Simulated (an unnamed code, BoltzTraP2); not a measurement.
## CeMgBi2 (invented, alpha-NaFeO2 type): deformation potentials from strained cells: cost of one run

unnamed code; DFT PBE, scalar-relativistic, plane waves, PAW. The cell holds 4 atoms.

The input, input.yaml:

```yaml
crystal:
  lattice:
    - [2.3101552176, 1.3404709357, 6.7091025559]
    - [-2.3101552176, 1.3404709357, 6.7091025559]
    - [0.0, -2.6809423409, 6.7091024621]
  atoms:
    - { symbol: Mg, position: [1.0, 0.0, 0.0] }
    - { symbol: Ce, position: [0.5, 0.5, 0.5] }
    - { symbol: Bi, position: [0.2533325146, 0.2533325146, 0.2533325146] }
    - { symbol: Bi, position: [0.7466674854, 0.7466674854, 0.7466674854] }
kpoints:
  mp_grid: { grid: [9, 9, 9] }
hamiltonian:
  xc: pbe
scf:
  occupations: { method: gaussian, width: 0.01 }
  n_extra_bands: 7
output:
  forces: true
  stress: true
  eigenvalues: true
  eigenstates:
    kpoints:
      - [0.5, 0.5, 0.5]
      - [-0.035240169, -0.246951662, -0.246951662]
      - [-0.246951662, -0.035240169, -0.246951662]
      - [-0.246951662, -0.246951662, -0.035240169]
  write_potential: true
  volumetric_format: npy
relax:
  adjacent_minimum: "off"
  f_tol: 0.002
  max_steps: 30
```

Command:

```
$ dft run input.yaml --threads 2 --pin off --max-ram 5120MiB --backend cpu --events-out ev --progress --plain --runs-dir out
```

The cutoff in use is 420 eV. For reference, a run of the same kind (4 atoms, 85 k-points, 33 bands and 2,519 plane waves; 20 SCF cycles) took 40 s and 0.64 GiB on the same hardware.

Q: Estimate wall time and peak memory on 2 threads of Intel Xeon 6975P-C (Granite Rapids), shared host.

A cutoff of 420 eV is a sphere of radius 10.5 Å⁻¹, so a cell of 125 Å³ holds about V·G³/6π² = 2,436 plane waves. At two electrons a band, the 52 electrons need 26 bands, and 7 more are carried. Symmetry cuts the 9×9×9 mesh from 729 to 205 points. The run has 205 k-points, 33 bands and 2,463 plane waves. Taking the work of a cycle as k-points × spins × bands × plane waves, that is 2.4 times the reference, or 95 s at the reference's 20 cycles. The run needed as many. One copy of the wavefunctions takes 0.25 GiB at 16 bytes a coefficient, against 0.11 GiB in the reference; grids, projectors and work arrays come on top. Measured: about 76 s, with a peak of 0.91 GiB. The estimate holds within 25 %.

[Launcher and loader lines and one remark on files are left out of these logs.]

[Logs are printed without paths, hosts, clocks, repeated set-up lines and the standing remarks that a program may print on its own settings, such as how far it seeks lower states.]

[Hosts, paths, dates, database ids (printed as entryN), source tags and the programs' standing remarks are cut or masked in the printed files.]
